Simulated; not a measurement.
**Offsets and T(E) for GaN/AlN**

Wanted: offsets, T(E) and decay with thickness for GaN/AlN. The lead is GaN wurtzite(0001) and the layer set into it AlN wurtzite(0001), on a common net of side 3.22 Å (+0.0 % and +2.9 % against typed lattice constants near PBE's). Layer spacings come from each crystal relaxed along the normal on that net, and the joins take bond lengths estimated from both crystals. The first steps treat the bulk crystals alone.

Calculated with an electronic-structure code; PBE DFT, plane waves, PAW files, in the first sound run; inputs show where later runs differ.

Most raw output is cut from this account.

## 1. The starting structure

It takes space group P6_3mc (No. 186, hexagonal). The conventional cell has a = 3.220 Å, b = 3.220 Å, c = 4.919 Å, α = 90.00°, β = 90.00°, γ = 120.00°. Nearest to Al lie 4 N at 1.88 to 1.95 Å. N has 4 Al at 1.88 to 1.95 Å nearest. Farther neighbours and most contacts between anions are not listed.

## 2. Relaxing along the normal, strain 0.0288, crystal AlN wurtzite(0001)

The crystal is held to the common net and relaxed along the normal.

Contents of input.yaml:

```yaml
crystal:
  lattice:
    - [3.22, 0.0, 0.0]
    - [-1.61, 2.7886018002, 0.0]
    - [0.0, 0.0, 4.9189584665]
  atoms:
    - { symbol: Al, position: [0.3333333333, 0.6666666667, 0.0] }
    - { symbol: "N", position: [0.3333333333, 0.6666666667, 0.382] }
    - { symbol: Al, position: [0.6666666667, 0.3333333333, 0.5] }
    - { symbol: "N", position: [0.6666666667, 0.3333333333, 0.882] }
kpoints:
  mp_grid: { grid: [8, 8, 6] }
scf:
  occupations: { method: fixed }
  max_iter: 120
hamiltonian:
  xc: pbe
output: {}
relax:
  f_tol: 0.01
  max_steps: 40
  cell: { fix: [a, b, angles] }
```

Run with:

```
> dft run input.yaml --threads 4 --pin off --max-ram 10240MiB --backend cpu --events-out ev --progress --plain --runs-dir out
```

The job ended after 1.7 s (4 threads of Intel Xeon 6975P-C (Granite Rapids), shared host; peak memory 0.4 GiB).

Relaxation path:

```
step  energy less that of the first step (eV)  largest force component (eV/Å)  pressure (GPa)  volume (Å³)
   1                                   0.0000                          0.4831           -6.47        44.17
   2                                  -0.0086                          0.3456           -6.96        44.25
   3                                  -0.0183                          0.0347           -7.48        44.27
   4                                  -0.0184                          0.0030           -7.53        44.28
  5*                                  -0.0187                          0.0029           -7.52        44.28
   6                                  -0.0187                          0.0001           -7.54        44.29
  7*                                  -0.0187                          0.0001           -7.54        44.29
```

Relaxation steps marked * repeat the geometry before them on a plane-wave basis chosen anew for their cell, so energy and pressure can jump there.

The run keeps the 12 symmetry operations that it works with, so distortions that break them were not tested.

```
conventional cell, symmetrised  before  after  change
                         a (Å)   3.220  3.220  +0.0 %
                         b (Å)   3.220  3.220  +0.0 %
                         c (Å)   4.919  4.932  +0.3 %
              volume (Å³/atom)   11.04  11.07  +0.3 %
```

The atoms that moved most (Å, as changes of fractional coordinates times the final cell):

```
atom     dx     dy      dz  length
  N4  0.000  0.000   0.018   0.018
 Al1  0.000  0.000  -0.018   0.018
 Al3  0.000  0.000  -0.018   0.018
  N2  0.000  0.000   0.018   0.018
```

Final coordinates:

```xyz
4
Lattice="3.2200 0.0000 0.0000 -1.6100 2.7886 0.0000 0.0000 0.0000 4.9320" Properties=species:S:1:pos:R:3 pbc="T T T"
Al    0.0000    1.8591   -0.0184
N     0.0000    1.8591    1.9024
Al    1.6100    0.9295    2.4476
N     1.6100    0.9295    4.3685
```

This step gave:

| Item | Value |
| --- | --- |
| free energy | -1848.4173 eV |
| Fermi energy | 6.784 eV |
| pressure | -7.543 GPa |

The relaxation ends with a largest force component of 5.6e-5 eV/Å.

## 3. The bulk crystal and its band edges, strain 0.0288, crystal AlN wurtzite(0001)

The band edges of this cell are searched, off the mesh as well.

Contents of input.yaml:

```yaml
crystal:
  lattice:
    - [3.22, 0.0, 0.0]
    - [-1.61, 2.7886018002, 0.0]
    - [0.0, 0.0, 4.9320034801]
  atoms:
    - { symbol: Al, position: [0.3333333333, 0.6666666667, -0.0037353947] }
    - { symbol: "N", position: [0.3333333333, 0.6666666667, 0.3857353947] }
    - { symbol: Al, position: [0.6666666667, 0.3333333333, 0.4962646053] }
    - { symbol: "N", position: [0.6666666667, 0.3333333333, 0.8857353947] }
kpoints:
  mp_grid: { grid: [12, 12, 6] }
  band_path: { path: [VBM, CBM], npoints: 24 }
scf:
  occupations: { method: fixed }
  max_iter: 120
hamiltonian:
  xc: pbe
output:
  eigenvalues: true
checkpoint:
  write: AlN.run
  compress: false
  write_wavefunctions: false
```

Wall time 0.91 s (4 threads); peak memory 0.37 GiB; 3 s of CPU time.

This step gave:

```yaml
free_energy: -1848.4176 eV
gap_on_the_k_mesh: 3.470 eV
gap_on_path: 3.470 eV, by band count; negative where bands overlap
edge_places_on_path: 0, 0 1/A along the path
```

Levels at VBM (eV): -5.81, -1.28, -1.28, -0.51, -0.51, 0.00, 3.47, 5.55.

The searched edges give 3.47 eV, as on the mesh.

## 4. Relaxing along the normal, strain 0, crystal GaN wurtzite(0001)

System of this step: GaN. The structure is hexagonal, space group P6_3mc (No. 186). Conventional cell: a = 3.220 Å, b = 3.220 Å, c = 5.240 Å, α = 90.00°, β = 90.00°, γ = 120.00°. Ga has 4 N at 1.97 to 1.98 Å nearest. Nearest to N lie 4 Ga at 1.97 to 1.98 Å. Farther neighbours and most contacts between anions are not listed.

Contents of input.yaml:

```yaml
crystal:
  lattice:
    - [3.22, 0.0, 0.0]
    - [-1.61, 2.7886018002, 0.0]
    - [0.0, 0.0, 5.24]
  atoms:
    - { symbol: Ga, position: [0.3333333333, 0.6666666667, 0.0] }
    - { symbol: "N", position: [0.3333333333, 0.6666666667, 0.377] }
    - { symbol: Ga, position: [0.6666666667, 0.3333333333, 0.5] }
    - { symbol: "N", position: [0.6666666667, 0.3333333333, 0.877] }
kpoints:
  mp_grid: { grid: [8, 8, 4] }
scf:
  occupations: { method: fixed }
  max_iter: 120
hamiltonian:
  xc: pbe
output: {}
relax:
  f_tol: 0.01
  max_steps: 40
  cell: { fix: [a, b, angles] }
```

The job ended after 0.96 s (4 threads; peak memory 0.43 GiB).

Little changed from the start: no atom moved by 0.005 Å and no cell edge by 0.1 %.

This step gave:

```
free energy  : -8335.8368 eV
Fermi energy : 9.250 eV
pressure     : -0.1228 GPa
```

## 5. Band edges, strain 0, crystal GaN wurtzite(0001)

The band edges of the next crystal.

Contents of input.yaml:

```yaml
crystal:
  lattice:
    - [3.22, 0.0, 0.0]
    - [-1.61, 2.7886018002, 0.0]
    - [0.0, 0.0, 5.2413861216]
  atoms:
    - { symbol: Ga, position: [0.3333333333, 0.6666666667, 3.99734e-05] }
    - { symbol: "N", position: [0.3333333333, 0.6666666667, 0.3769600266] }
    - { symbol: Ga, position: [0.6666666667, 0.3333333333, 0.5000399734] }
    - { symbol: "N", position: [0.6666666667, 0.3333333333, 0.8769600266] }
kpoints:
  mp_grid: { grid: [12, 12, 6] }
  band_path: { path: [VBM, CBM], npoints: 24 }
scf:
  occupations: { method: fixed }
  max_iter: 120
hamiltonian:
  xc: pbe
output:
  eigenvalues: true
checkpoint:
  write: GaN.run
  compress: false
  write_wavefunctions: false
```

The job ended after 1.5 s (4 threads; peak memory 0.46 GiB; 5.2 s of CPU time).

This step gave:

* free energy: -8335.8375 eV
* Fermi energy: 9.249 eV
* gap on the k-mesh: 1.709 eV
* gap on path: 1.709 eV, by band count; negative where bands overlap

Levels at VBM (eV): -6.85, -1.00, -1.00, -0.03, 0.00, 0.00, 1.71, 4.06.

The searched edges give 1.71 eV, as on the mesh.

## 6. T(E) of the stack, stack GaN 16 / AlN 4, barrier thickness 4.95 Å

This step: PBE DFT, plane waves, PAW files; ballistic transmission by layer matching, the first crystal as both leads.

System of this step: GaN (16) / AlN (4). The cell holds 20 atoms: 10 N, 8 Ga and 2 Al. Cell: a = 3.220 Å, b = 3.220 Å, c = 25.898 Å, α = 90.0°, β = 90.0°, γ = 120.0°. Regions: 0: GaN, 16 atoms (8 N and 8 Ga); 1: AlN, 4 atoms (2 N and 2 Al). The structure's axis is c.

The layer is set into the first crystal, whose middle serves as both leads. T(E) is solved over a window about the lead's gap, at the wavevectors (0, 0).

Contents of input.yaml:

```yaml
crystal:
  lattice:
    - [3.22, 0.0, 0.0]
    - [-1.61, 2.7886018002, 0.0]
    - [0.0, 0.0, 25.8975479665]
  atoms:
    - { symbol: "N", position: [0.3333333333, 0.6666666667, 0.0] }
    - { symbol: Ga, position: [0.6666666667, 0.3333333333, 0.024910062] }
    - { symbol: "N", position: [0.6666666667, 0.3333333333, 0.1011946407] }
    - { symbol: Ga, position: [0.3333333333, 0.6666666667, 0.1261047027] }
    - { symbol: "N", position: [0.3333333333, 0.6666666667, 0.2023892813] }
    - { symbol: Ga, position: [0.6666666667, 0.3333333333, 0.2272993433] }
    - { symbol: "N", position: [0.6666666667, 0.3333333333, 0.303583922] }
    - { symbol: Ga, position: [0.3333333333, 0.6666666667, 0.328493984] }
    - { symbol: "N", position: [0.3333333333, 0.6666666667, 0.4047785627] }
    - { symbol: Ga, position: [0.6666666667, 0.3333333333, 0.4296886247] }
    - { symbol: "N", position: [0.6666666667, 0.3333333333, 0.5059732034] }
    - { symbol: Ga, position: [0.3333333333, 0.6666666667, 0.5308832653] }
    - { symbol: "N", position: [0.3333333333, 0.6666666667, 0.607167844] }
    - { symbol: Ga, position: [0.6666666667, 0.3333333333, 0.632077906] }
    - { symbol: "N", position: [0.6666666667, 0.3333333333, 0.7083624847] }
    - { symbol: Ga, position: [0.3333333333, 0.6666666667, 0.7332725467] }
    - { symbol: "N", position: [0.3333333333, 0.6666666667, 0.8086938729] }
    - { symbol: Al, position: [0.6666666667, 0.3333333333, 0.8297433735] }
    - { symbol: "N", position: [0.6666666667, 0.3333333333, 0.9039153102] }
    - { symbol: Al, position: [0.3333333333, 0.6666666667, 0.9249648108] }
kpoints:
  mp_grid: { grid: [12, 12, 1] }
scf:
  occupations: { method: fixed }
  max_iter: 120
hamiltonian:
  xc: pbe
output:
  eigenvalues: true
  transmission:
    leads: [[6, 10]]
    kpoints: [[0.0, 0.0]]
    e_range: [-1.5, 3.7]
    de: 0.07
  write_potential: true
  write_density: true
  volumetric_format: npy
```

Elapsed: 6.9 s, on 4 threads; peak memory 0.98 GiB; 26 s of CPU time.

The run converged, but its result is set aside: the leads' potential steps by 343 meV from one period to the next, far too much for a lead.

## 7. T(E) of the stack, 24 atoms

System of this step: GaN (16) / AlN (8). The cell holds 24 atoms: 12 N, 8 Ga and 4 Al. Cell: a = 3.220 Å, b = 3.220 Å, c = 30.830 Å, α = 90.0°, β = 90.0°, γ = 120.0°. Regions: 0: GaN, 16 atoms (8 N and 8 Ga); 1: AlN, 8 atoms (4 N and 4 Al). The structure's axis is c.

A thicker layer on the same net, with the same lead.

Contents of input.yaml:

```yaml
crystal:
  lattice:
    - [3.22, 0.0, 0.0]
    - [-1.61, 2.7886018002, 0.0]
    - [0.0, 0.0, 30.8295514466]
  atoms:
    - { symbol: "N", position: [0.3333333333, 0.6666666667, 0.0] }
    - { symbol: Ga, position: [0.6666666667, 0.3333333333, 0.0209250377] }
    - { symbol: "N", position: [0.6666666667, 0.3333333333, 0.0850058771] }
    - { symbol: Ga, position: [0.3333333333, 0.6666666667, 0.1059309147] }
    - { symbol: "N", position: [0.3333333333, 0.6666666667, 0.1700117542] }
    - { symbol: Ga, position: [0.6666666667, 0.3333333333, 0.1909367918] }
    - { symbol: "N", position: [0.6666666667, 0.3333333333, 0.2550176312] }
    - { symbol: Ga, position: [0.3333333333, 0.6666666667, 0.2759426689] }
    - { symbol: "N", position: [0.3333333333, 0.6666666667, 0.3400235083] }
    - { symbol: Ga, position: [0.6666666667, 0.3333333333, 0.360948546] }
    - { symbol: "N", position: [0.6666666667, 0.3333333333, 0.4250293854] }
    - { symbol: Ga, position: [0.3333333333, 0.6666666667, 0.4459544231] }
    - { symbol: "N", position: [0.3333333333, 0.6666666667, 0.5100352625] }
    - { symbol: Ga, position: [0.6666666667, 0.3333333333, 0.5309603002] }
    - { symbol: "N", position: [0.6666666667, 0.3333333333, 0.5950411396] }
    - { symbol: Ga, position: [0.3333333333, 0.6666666667, 0.6159661772] }
    - { symbol: "N", position: [0.3333333333, 0.6666666667, 0.6793218643] }
    - { symbol: Al, position: [0.6666666667, 0.3333333333, 0.6970039396] }
    - { symbol: "N", position: [0.6666666667, 0.3333333333, 0.7593101101] }
    - { symbol: Al, position: [0.3333333333, 0.6666666667, 0.7769921854] }
    - { symbol: "N", position: [0.3333333333, 0.6666666667, 0.8392983559] }
    - { symbol: Al, position: [0.6666666667, 0.3333333333, 0.8569804313] }
    - { symbol: "N", position: [0.6666666667, 0.3333333333, 0.9192866018] }
    - { symbol: Al, position: [0.3333333333, 0.6666666667, 0.9369686771] }
kpoints:
  mp_grid: { grid: [12, 12, 1] }
scf:
  occupations: { method: fixed }
  max_iter: 120
hamiltonian:
  xc: pbe
output:
  eigenvalues: true
  transmission:
    leads: [[6, 10]]
    kpoints: [[0.0, 0.0]]
    e_range: [-1.5, 3.7]
    de: 0.07
  write_potential: true
  write_density: true
  volumetric_format: npy
  elf: true
```

Wall time 9.4 s (4 threads); peak memory 1.2 GiB; 36 s of CPU time.

The run converged, but its result is set aside: the leads' potential steps by 372 meV from one period to the next, far too much for a lead.

## 8. Transmission through the layer, 28 atoms

System of this step: GaN (16) / AlN (12). The cell holds 28 atoms: 14 N, 8 Ga and 6 Al. Cell: a = 3.220 Å, b = 3.220 Å, c = 35.762 Å, α = 90.0°, β = 90.0°, γ = 120.0°. Regions: 0: GaN, 16 atoms (8 N and 8 Ga); 1: AlN, 12 atoms (6 N and 6 Al). The structure's axis is c.

Contents of input.yaml:

```yaml
crystal:
  lattice:
    - [3.22, 0.0, 0.0]
    - [-1.61, 2.7886018002, 0.0]
    - [0.0, 0.0, 35.7615549267]
  atoms:
    - { symbol: "N", position: [0.3333333333, 0.6666666667, 0.0] }
    - { symbol: Ga, position: [0.6666666667, 0.3333333333, 0.0180391911] }
    - { symbol: "N", position: [0.6666666667, 0.3333333333, 0.0732824136] }
    - { symbol: Ga, position: [0.3333333333, 0.6666666667, 0.0913216048] }
    - { symbol: "N", position: [0.3333333333, 0.6666666667, 0.1465648273] }
    - { symbol: Ga, position: [0.6666666667, 0.3333333333, 0.1646040184] }
    - { symbol: "N", position: [0.6666666667, 0.3333333333, 0.2198472409] }
    - { symbol: Ga, position: [0.3333333333, 0.6666666667, 0.2378864321] }
    - { symbol: "N", position: [0.3333333333, 0.6666666667, 0.2931296546] }
    - { symbol: Ga, position: [0.6666666667, 0.3333333333, 0.3111688457] }
    - { symbol: "N", position: [0.6666666667, 0.3333333333, 0.3664120682] }
    - { symbol: Ga, position: [0.3333333333, 0.6666666667, 0.3844512594] }
    - { symbol: "N", position: [0.3333333333, 0.6666666667, 0.4396944819] }
    - { symbol: Ga, position: [0.6666666667, 0.3333333333, 0.457733673] }
    - { symbol: "N", position: [0.6666666667, 0.3333333333, 0.5129768955] }
    - { symbol: Ga, position: [0.3333333333, 0.6666666667, 0.5310160867] }
    - { symbol: "N", position: [0.3333333333, 0.6666666667, 0.5856341651] }
    - { symbol: Al, position: [0.6666666667, 0.3333333333, 0.6008776424] }
    - { symbol: "N", position: [0.6666666667, 0.3333333333, 0.6545909469] }
    - { symbol: Al, position: [0.3333333333, 0.6666666667, 0.6698344242] }
    - { symbol: "N", position: [0.3333333333, 0.6666666667, 0.7235477287] }
    - { symbol: Al, position: [0.6666666667, 0.3333333333, 0.738791206] }
    - { symbol: "N", position: [0.6666666667, 0.3333333333, 0.7925045105] }
    - { symbol: Al, position: [0.3333333333, 0.6666666667, 0.8077479878] }
    - { symbol: "N", position: [0.3333333333, 0.6666666667, 0.8614612923] }
    - { symbol: Al, position: [0.6666666667, 0.3333333333, 0.8767047697] }
    - { symbol: "N", position: [0.6666666667, 0.3333333333, 0.9304180741] }
    - { symbol: Al, position: [0.3333333333, 0.6666666667, 0.9456615515] }
kpoints:
  mp_grid: { grid: [12, 12, 1] }
scf:
  occupations: { method: fixed }
  max_iter: 120
hamiltonian:
  xc: pbe
output:
  eigenvalues: true
  dos: { projected: true, e_range: [-5, 7], de: 0.05 }
  transmission:
    leads: [[6, 10]]
    kpoints: [[0.0, 0.0]]
    e_range: [-1.5, 3.7]
    de: 0.07
  write_potential: true
  write_density: true
  volumetric_format: npy
checkpoint:
  write: b12.run
  compress: false
  write_wavefunctions: false
```

Elapsed: 13 s, on 4 threads; peak memory 1.4 GiB.

The run converged, but its result is set aside: the leads' potential steps by 603 meV from one period to the next, far too much for a lead.

## 9. Aligning the bands

This step: Band offsets by the line-up of averaged potentials, PBE DFT, plane waves, PAW files.

The middles of both crystals in the thickest stack are taken as bulk-like. The averaged potential there ties each bulk run's band edges to one scale.

Contents of align.yaml:

```yaml
offset:
  left: { bulk: { run: GaN.run }, window: [5.671, 12.652], period: 5.2414 }
  right: { bulk: { run: AlN.run }, window: [24.65, 29.589], period: 4.932 }
  interface: { run: b12.run, axis: 3 }
```

Run with:

```
> dft align-bands align.yaml -- --threads 4 --pin off
```

The job ended after 2 s (4 threads).

This step gave:

```
valence-band offset                            : -0.6407 eV
conduction-band offset                         : 1.120 eV
line-up of the mean potentials                 : -0.1392 eV
climb of the potential across the left window  : -0.6307 eV
climb of the potential across the right window : 0.6752 eV
```

The valence offset is -0.64 eV. The program warns that the averaged potential varies by up to 0.68 eV inside a window, over its limit of 0.03 eV, so these middles are not quite bulk-like. The climbs have opposite signs, a built-in field, so the offset depends on where the windows lie. By hand: the valence edge lies +4.116 eV from the mean potential in the first crystal and +3.615 eV in the second, and the means differ by -0.139 eV across the join, so the offset is (+3.615) − (+4.116) + (-0.139) = -0.641 eV.

## 10. The alignment as a diagram

This step: Band alignment, PBE DFT, plane waves, PAW files.

No new run: the edges on one scale.

Band alignment, in eV, zero at the valence edge of the left side:

```
           conduction bottom  valence top
GaN (PBE)               1.71         0.00
AlN (PBE)               2.83        -0.64
```

(Continued in part 2 of 2.)

[Logs are printed without paths, hosts, clocks, repeated set-up lines and the standing remarks that a program may print on its own settings, such as how far it seeks lower states.]

[Hosts, paths, dates, database ids (printed as entryN), source tags and the programs' standing remarks are cut or masked in the printed files.]
